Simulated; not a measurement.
# Na chain started as a zigzag: one chain at several levels of theory, part 3 of 4

Wanted: the relaxed geometry and the open channels of the Na chain started as a zigzag, by several methods.

DFT PBE, plane waves, PAW; relaxation of a chain's period (the session's first sound run).

So far, conductance of the lead as this run defines it (G₀): step 3 (the wire at its relaxed period, level PBE, cutoff 420 eV) 1.00; step 5 (LDA, another cell, k-mesh 1×1×19) 1.00.

## 6. The relaxed wire

This step: DFT PBEsol, plane waves, PAW; relaxation of a chain's period.

The relaxation is repeated under another functional. PBEsol weakens PBE's gradient terms and usually lands between LDA and PBE.

Input file input.yaml:

```yaml
crystal:
  lattice:
    - [9.0, 0.0, 0.0]
    - [0.0, 7.5, 0.0]
    - [0.0, 0.0, 5.5696334158]
  atoms:
    - { symbol: Na, position: [0.417738149, 0.5, 0.0], spin: 0.5 }
    - { symbol: Na, position: [0.582261851, 0.5, 0.5], spin: 0.5 }
magnetization:
  spin_polarized: true
kpoints:
  mp_grid: { grid: [1, 1, 15] }
scf:
  occupations: { method: fermi_dirac, width: 0.05 }
hamiltonian:
  xc: pbesol
relax:
  cell: { fix: [a, b, alpha, beta, gamma] }
  max_steps: 60
```

On the command line:

```bash
> dft run input.yaml --threads 4 --pin off --max-ram 8192MiB --backend cpu --events-out ev --progress --plain --runs-dir out
```

Numbers of over 12 decimals in the logs are rounded to 6 here.

What it wrote:

```text
[...]
Crystal: 2 atoms, lattice volume = 375.950 Å³
Basis set: ecut = 420 eV, 7369 PW (Γ), exchange–correlation on 128×108×80 points (8 copies of the dense FFT grid, shifted against one another)
Bands: 14, of which v1, the nominal top of the filled ones, is band 9 counted from 1 (8 counted from 0)
Symmetry: 8 space group operations
[...]
0.000000      -0.000000      -0.004105
  P = ⅓ Tr σ = -0.3089 GPa (-3.089 kbar)
--- Relaxed structure (7 steps of the walk, 7 accepted, 1 SCFs on fresh bases) ---
[...]
cell:  # Å, volume = 300.1353 Å³
    - [9.0, 0.0, 0.0]
    - [0.0, 7.5, 0.0]
    - [0.0, 0.0, 4.446449]
  atoms:
    - { symbol: Na, position: [0.356806, 0.500000, 0.0] }
    - { symbol: Na, position: [0.643194, 0.500000, 0.5] }
[key lines of the parts left out:]
SCF converged after 6 iterations
Magnetization: 0.0000 μB (9.0000 up, 9.0000 down)
Free energy (F): -2950.805675 eV
Fermi energy:    -1.103262 eV
```

Elapsed: 11 s, on 4 threads of Arm Neoverse V2, shared host; peak memory 0.54 GiB.

Step by step:

| step | energy less that of the first step (eV) | largest force component (eV/Å) | pressure (GPa) | volume (Å³) |
| --- | --- | --- | --- | --- |
| 1 | 0.0000 | 0.2118 | -0.09 | 375.95 |
| 2 | -0.0217 | 0.1840 | -0.12 | 373.95 |
| 3 | -0.0740 | 0.0630 | -0.25 | 366.78 |
| 4 | -0.1089 | 0.0033 | -0.32 | 347.99 |
| 5 | -0.1330 | 0.0246 | -0.36 | 329.70 |
| 6 | -0.1493 | 0.0257 | -0.35 | 311.38 |
| 7 | -0.1534 | 0.0006 | -0.31 | 300.14 |
| 8* | -0.1530 | 0.0006 | -0.31 | 300.14 |

Relaxation steps marked * repeat the geometry before them on a plane-wave basis chosen anew for their cell, so energy and pressure can jump there.

The run keeps the 8 symmetry operations that it works with, so distortions that break them were not tested.

| cell as run | before | after | change |
| --- | --- | --- | --- |
| c (Å) | 5.570 | 4.446 | -20.2 % |

The atoms that moved most (Å, along periodic axes as changes of fractional coordinates times the final cell, across vacuum about the mean position):

| atom | dx | dy | dz | length |
| --- | --- | --- | --- | --- |
| Na1 | -0.548 | 0.000 | 0.000 | 0.548 |
| Na2 | 0.548 | 0.000 | 0.000 | 0.548 |

Final coordinates:

```cif
data_structure
_symmetry_space_group_name_H-M 'P 1'
_symmetry_Int_Tables_number 1
_cell_length_a 9.0000
_cell_length_b 7.5000
_cell_length_c 4.4464
_cell_angle_alpha 90.000
_cell_angle_beta 90.000
_cell_angle_gamma 90.000
_cell_volume 300.14
loop_
_atom_site_label
_atom_site_type_symbol
_atom_site_fract_x
_atom_site_fract_y
_atom_site_fract_z
_atom_site_occupancy
Na1 Na 0.35681 0.50000 0.00000 1
Na2 Na 0.64319 0.50000 0.50000 1
```

The cell's length comes to 4.446 Å, -1.4 % against the first run, with no moment. That is -20 % against the start, more than a small adjustment.

The cell shrank by 20.2 % in its periodic edges. First to last step the energy falls by 0.153 eV, across changes of basis; the largest move, 0.55 Å, is that of Na1 and 1 other atom alike.

## 7. Bands of the perfect wire, level PBEsol, cutoff 420 eV

This step: DFT PBEsol, plane waves, PAW; channels and complex bands of a perfect chain.

The channels are counted again under PBEsol, at the period that it gave.

Input file input.yaml:

```yaml
crystal:
  lattice:
    - [9.0, 0.0, 0.0]
    - [0.0, 7.5, 0.0]
    - [0.0, 0.0, 4.4464491489]
  atoms:
    - { symbol: Na, position: [0.356805816, 0.5, 0.0] }
    - { symbol: Na, position: [0.643194184, 0.5, 0.5] }
kpoints:
  mp_grid: { grid: [1, 1, 18] }
  band_path: { path: ["Γ", Z], npoints: 60 }
scf:
  occupations: { method: fermi_dirac, width: 0.05 }
hamiltonian:
  xc: pbesol
output:
  transmission:
    e_range: [-2, 2]
    de: 0.035
    kmesh: [1, 1]
    reduced_basis: true
    leads: [[0, 0]]
  dos: { projected: true, e_range: [-6, 4] }
```

What it wrote:

```text
[...]
Crystal: 2 atoms, lattice volume = 300.135 Å³
Basis set: ecut = 420 eV, 5889 PW (Γ)
Bands: 13, of which v1, the nominal top of the filled ones, is band 9 counted from 1 (8 counted from 0)
Symmetry: 8 space group operations
[...]
k-points: 10 of 18
[...]
k-point 9: bands = [... 5 lower, -26.9762, -26.9508, -26.9508, -1.0587, -1.0587, 0.9428, 0.9428, 1.5893]
--- Transmission ---
  basis      : 595 plane waves across, 6 finite elements along
  points     : 1, standing for a mesh of 1 x 1
[...]
crystal 0  : Na2, at the sites [0, 0], period 4.4464 Å: whole cells are its period
[...]
filled         : 7.9 meV under the level at which it is neutral
    channels       : 1.000000e0 a spin
[...]
[key lines of the parts left out:]
SCF converged after 6 iterations
Free energy (F): -2950.800072 eV
Fermi energy:    -1.067008 eV
```

Run time: 16 s. Hardware: 4 threads; peak memory 0.54 GiB; 54 s of CPU time.

The open channels of the lead, one spin by energy, zero at the Fermi level:

energy (eV), open channels of the lead, one spin and a bar:
```
    -2.00       0.00 
    -1.90       1.00 ########
    -1.79       1.00 ########
    -1.69       1.00 ########
    -1.58       1.00 ########
    -1.48       1.00 ########
    -1.37       1.00 ########
    -1.23       1.00 ########
    -1.12       1.00 ########
    -1.02       1.00 ########
    -0.92       1.00 ########
    -0.81       1.00 ########
    -0.70       1.00 ########
    -0.60       1.00 ########
    -0.49       1.00 ########
    -0.39       1.00 ########
    -0.28       1.00 ########
    -0.18       1.00 ########
    -0.07       1.00 ########
    -0.01       1.00 ########
     0.07       1.00 ########
     0.17       1.00 ########
     0.28       2.00 ###############
     0.38       2.00 ###############
     0.48       2.00 ###############
     0.59       2.00 ###############
     0.69       2.00 ###############
     0.80       3.00 ######################
     0.91       3.00 ######################
     1.01       3.00 ######################
     1.11       1.00 ########
     1.22       2.00 ###############
     1.36       4.00 ##############################
     1.47       4.00 ##############################
     1.57       4.00 ##############################
     1.68       4.00 ##############################
     1.78       4.00 ##############################
     1.89       4.00 ##############################
     1.99       4.00 ##############################
```

At the computed energy nearest the Fermi level there are 1 channel a spin, and the thermal average gives 1.00 G₀.

## 8. Relaxing the period, cutoff 500 eV

This step: DFT r2SCAN, plane waves, PAW; relaxation of a chain's period.

The relaxation is repeated under another functional. r2SCAN also reads the kinetic-energy density; it often gives larger moments and wider gaps than PBE, at a higher cost. Against the first PBE run of this kind, the cutoff is 500 eV against 420.

Input file input.yaml:

```yaml
crystal:
  lattice:
    - [9.0, 0.0, 0.0]
    - [0.0, 7.5, 0.0]
    - [0.0, 0.0, 5.5696334158]
  atoms:
    - { symbol: Na, position: [0.417738149, 0.5, 0.0], spin: 0.5 }
    - { symbol: Na, position: [0.582261851, 0.5, 0.5], spin: 0.5 }
magnetization:
  spin_polarized: true
kpoints:
  mp_grid: { grid: [1, 1, 15] }
scf:
  occupations: { method: fermi_dirac, width: 0.05 }
hamiltonian:
  xc: r2scan
relax:
  cell: { fix: [a, b, alpha, beta, gamma] }
  max_steps: 60
```

What it wrote:

```text
[...]
Crystal: 2 atoms, lattice volume = 375.950 Å³
Basis set: ecut = 500 eV, 9567 PW (Γ), exchange–correlation on 288×240×180 points (64 copies of the dense FFT grid, shifted against one another)
Bands: 14, of which v1, the nominal top of the filled ones, is band 9 counted from 1 (8 counted from 0)
Symmetry: 8 space group operations
[...]
0.000000       0.000000      -0.001348
  P = ⅓ Tr σ = -0.3533 GPa (-3.533 kbar)
--- Relaxed structure (8 steps of the walk, 8 accepted, 1 SCFs on fresh bases) ---
[...]
cell:  # Å, volume = 306.9190 Å³
    - [9.0, 0.0, 0.0]
    - [0.0, 7.5, 0.0]
    - [0.0, 0.0, 4.546948]
  atoms:
    - { symbol: Na, position: [0.353943, 0.5, 0.0] }
    - { symbol: Na, position: [0.646057, 0.5, 0.500000] }
[key lines of the parts left out:]
SCF converged after 7 iterations
Magnetization: 0.0000 μB (9.0000 up, 9.0000 down)
Free energy (F): -2976.313251 eV
Fermi energy:    -1.069573 eV
```

Wall time 86 s (4 threads); peak memory 1.4 GiB.

Relaxation path:

| step | energy less that of the first step (eV) | largest force component (eV/Å) | pressure (GPa) | volume (Å³) |
| --- | --- | --- | --- | --- |
| 1 | 0.0000 | 0.2720 | -0.07 | 375.95 |
| 2 | -0.0339 | 0.2338 | -0.12 | 374.10 |
| 3 | -0.0999 | 0.0992 | -0.27 | 369.20 |
| 4 | -0.1417 | 0.0064 | -0.37 | 350.40 |
| 5 | -0.1632 | 0.0422 | -0.42 | 332.03 |
| 6 | -0.1793 | 0.0023 | -0.37 | 313.23 |
| 7 | -0.1804 | 0.0046 | -0.36 | 304.97 |
| 8 | -0.1805 | 0.0018 | -0.35 | 306.92 |
| 9* | -0.1801 | 0.0019 | -0.35 | 306.92 |

Relaxation steps marked * repeat the geometry before them on a plane-wave basis chosen anew for their cell, so energy and pressure can jump there.

Forces are held to the 8 operations that the run works with; a distortion that breaks them can't arise in this run.

| cell as run | before | after | change |
| --- | --- | --- | --- |
| c (Å) | 5.570 | 4.547 | -18.4 % |

The atoms that moved most (Å, along periodic axes as changes of fractional coordinates times the final cell, across vacuum about the mean position):

| atom | dx | dy | dz | length |
| --- | --- | --- | --- | --- |
| Na1 | -0.574 | 0.000 | 0.000 | 0.574 |
| Na2 | 0.574 | 0.000 | 0.000 | 0.574 |

Final coordinates:

```
Na
1.0
     9.00000    0.00000    0.00000
     0.00000    7.50000    0.00000
     0.00000    0.00000    4.54695
Na
2
Direct
  0.35394 0.50000 0.00000
  0.64606 0.50000 0.50000
```

The cell's length comes to 4.547 Å, +0.9 % against the first run, with no moment. That is -18 % against the start, more than a small adjustment.

## 9. The perfect wire, level r2SCAN, cutoff 500 eV

This step: DFT r2SCAN, plane waves, PAW; channels and complex bands of a perfect chain.

The channels are counted again under r2SCAN, at the period that it gave. Its window is narrower, to save time.

Input file input.yaml:

```yaml
crystal:
  lattice:
    - [9.0, 0.0, 0.0]
    - [0.0, 7.5, 0.0]
    - [0.0, 0.0, 4.5469475303]
  atoms:
    - { symbol: Na, position: [0.353943477, 0.5, 0.0] }
    - { symbol: Na, position: [0.646056523, 0.5, 0.5] }
kpoints:
  mp_grid: { grid: [1, 1, 18] }
  band_path: { path: ["Γ", Z], npoints: 60 }
scf:
  occupations: { method: fermi_dirac, width: 0.05 }
hamiltonian:
  xc: r2scan
output:
  transmission:
    e_range: [-0.7, 0.7]
    de: 0.035
    kmesh: [1, 1]
    reduced_basis: true
    leads: [[0, 0]]
  dos: { projected: true, e_range: [-6, 4] }
```

What it wrote:

```text
[...]
Crystal: 2 atoms, lattice volume = 306.919 Å³
Basis set: ecut = 500 eV, 7815 PW (Γ), exchange–correlation on 288×240×144 points (64 copies of the dense FFT grid, shifted against one another)
Bands: 13, of which v1, the nominal top of the filled ones, is band 9 counted from 1 (8 counted from 0)
Symmetry: 8 space group operations
[...]
k-points: 10 of 18
[...]
k-point 9: bands = [... 5 lower, -28.1908, -28.1637, -28.1637, -1.0668, -1.0668, 1.1768, 1.1768, 1.7968]
--- Transmission ---
  basis      : 711 plane waves across, 7 finite elements along
  points     : 1, standing for a mesh of 1 x 1
[...]
crystal 0  : Na2, at the sites [0, 0], period 4.5469 Å: whole cells are its period
[...]
filled         : 0.7 meV under the level at which it is neutral
    channels       : 1.000000e0 a spin
[...]
[key lines of the parts left out:]
SCF converged after 7 iterations
Free energy (F): -2976.306981 eV
Fermi energy:    -1.067347 eV
```

Wall time 22 s (4 threads); peak memory 1.1 GiB; 75 s of CPU time.

At the computed energy nearest the Fermi level there are 1 channel a spin, and the thermal average gives 1.00 G₀.

## 10. Comparing the runs

Times are for 4 threads of Arm Neoverse V2, shared host. The series side by side:

| no. | level | conductance of the lead as this run defines it (G₀) | time | memory (GiB) |
| --- | --- | --- | --- | --- |
| 1 | PBE | 1.000 | 16 s | 0.54 |
| 2 | LDA | 1.001 | 14 s | 0.52 |
| 3 | PBEsol | 1.001 | 16 s | 0.54 |
| 4 | r2SCAN | 1.000 | 22 s | 1.1 |

## 11. Relaxation of atoms and period, cutoff 1197.3 eV

This step: DFT PBE, plane waves, norm-conserving; relaxation of a chain's period.

The same functional on other atomic datasets tests how far the result hangs on the treatment of the cores. Against the first PBE run of this kind, the cutoff is 1197.3 eV against 420.

Input file input.yaml:

```yaml
crystal:
  lattice:
    - [9.0, 0.0, 0.0]
    - [0.0, 7.5, 0.0]
    - [0.0, 0.0, 5.5696334158]
  atoms:
    - { symbol: Na, position: [0.417738149, 0.5, 0.0], spin: 0.5 }
    - { symbol: Na, position: [0.582261851, 0.5, 0.5], spin: 0.5 }
magnetization:
  spin_polarized: true
kpoints:
  mp_grid: { grid: [1, 1, 15] }
scf:
  occupations: { method: fermi_dirac, width: 0.05 }
hamiltonian:
  xc: pbe
  pseudopotentials: { kind: nc }
relax:
  cell: { fix: [a, b, alpha, beta, gamma] }
  max_steps: 60
```

What it wrote:

```text
[...]
Crystal: 2 atoms, lattice volume = 375.950 Å³
Basis set: ecut = 1197.300995 eV, 35411 PW (Γ), exchange–correlation on 216×180×128 points (8 copies of the dense FFT grid, shifted against one another)
Bands: 14, of which v1, the nominal top of the filled ones, is band 9 counted from 1 (8 counted from 0)
Symmetry: 8 space group operations
[...]
0.000000      -0.427442       0.000000
        0.000000       0.000000      -0.008929
  P = ⅓ Tr σ = -0.2814 GPa (-2.814 kbar)
--- Relaxed structure (7 steps of the walk, 7 accepted, 1 SCFs on fresh bases) ---
[...]
cell:  # Å, volume = 304.3892 Å³
    - [9.0, 0.0, 0.0]
    - [0.0, 7.5, 0.0]
    - [0.0, 0.0, 4.509469]
  atoms:
    - { symbol: Na, position: [0.358914, 0.5, 0.0] }
    - { symbol: Na, position: [0.641086, 0.5, 0.5] }
[key lines of the parts left out:]
SCF converged after 5 iterations
Magnetization: -0.0000 μB (9.0000 up, 9.0000 down)
Free energy (F): -2487.044886 eV
Fermi energy:    -1.139920 eV
```

The job ended after 44 s (4 threads; peak memory 1.3 GiB; 2.8 min of CPU time).

The cell's length comes to 4.509 Å, +0.0 % against the first run, with no moment. That is -19 % against the start, more than a small adjustment.

## 12. Relaxation of atoms and period

This step: DFT PBE, plane waves, PAW; relaxation of a chain's period.

No moment formed, so a run without spin should agree; this checks it and saves time.

input.yaml, the sections that differ from step 11:

```yaml
crystal:
  lattice:
    - [9.0, 0.0, 0.0]
    - [0.0, 7.5, 0.0]
    - [0.0, 0.0, 5.5696334158]
  atoms:
    - { symbol: Na, position: [0.417738149, 0.5, 0.0] }
    - { symbol: Na, position: [0.582261851, 0.5, 0.5] }
hamiltonian:
  xc: pbe
# kpoints, scf, relax: as in step 11
# magnetization: removed
```

What it wrote:

```text
[...]
Crystal: 2 atoms, lattice volume = 375.950 Å³
Basis set: ecut = 420 eV, 7369 PW (Γ), exchange–correlation on 128×108×80 points (8 copies of the dense FFT grid, shifted against one another)
Bands: 13, of which v1, the nominal top of the filled ones, is band 9 counted from 1 (8 counted from 0)
Symmetry: 8 space group operations
[...]
k-points: 8 of 15
[...]
0.000000      -0.427783       0.000000
       -0.000000       0.000000      -0.008841
  P = ⅓ Tr σ = -0.2816 GPa (-2.816 kbar)
--- Relaxed structure (7 steps of the walk, 7 accepted, 1 SCFs on fresh bases) ---
[...]
cell:  # Å, volume = 304.3230 Å³
    - [9.0, 0.0, 0.0]
    - [0.0, 7.5, 0.0]
    - [0.0, 0.0, 4.508489]
  atoms:
    - { symbol: Na, position: [0.358960, 0.500000, 0.0] }
    - { symbol: Na, position: [0.641040, 0.500000, 0.5] }
[key lines of the parts left out:]
SCF converged after 6 iterations
Free energy (F): -2971.988394 eV
Fermi energy:    -1.125152 eV
```

Run time: 4.1 s. Hardware: 4 threads; peak memory 0.48 GiB; 15 s of CPU time.

The cell's length comes to 4.508 Å, -0.0 % against the first run, with spin left out. That is -19 % against the start, more than a small adjustment.

## 13. Comparing the runs

Times are for 4 threads of Arm Neoverse V2, shared host. The series side by side:

| no. | level | cell length along the wire (Å) | time | memory (GiB) |
| --- | --- | --- | --- | --- |
| 1 | PBE | 4.509 | 11 s | 0.54 |
| 2 | LDA | 4.364 | 7.9 s | 0.49 |
| 3 | PBEsol | 4.446 | 11 s | 0.54 |
| 4 | r2SCAN | 4.547 | 86 s | 1.4 |
| 5 | PBE, NC files | 4.509 | 44 s | 1.3 |
| 6 | PBE, no spin | 4.508 | 4.1 s | 0.48 |

(Part 3 of 4 ends here.)

[Logs are printed without paths, hosts, clocks, repeated set-up lines and the standing remarks that a program may print on its own settings, such as how far it seeks lower states.]

[Hosts, paths, dates, database ids (printed as entryN), source tags and the programs' standing remarks are cut or masked in the printed files.]
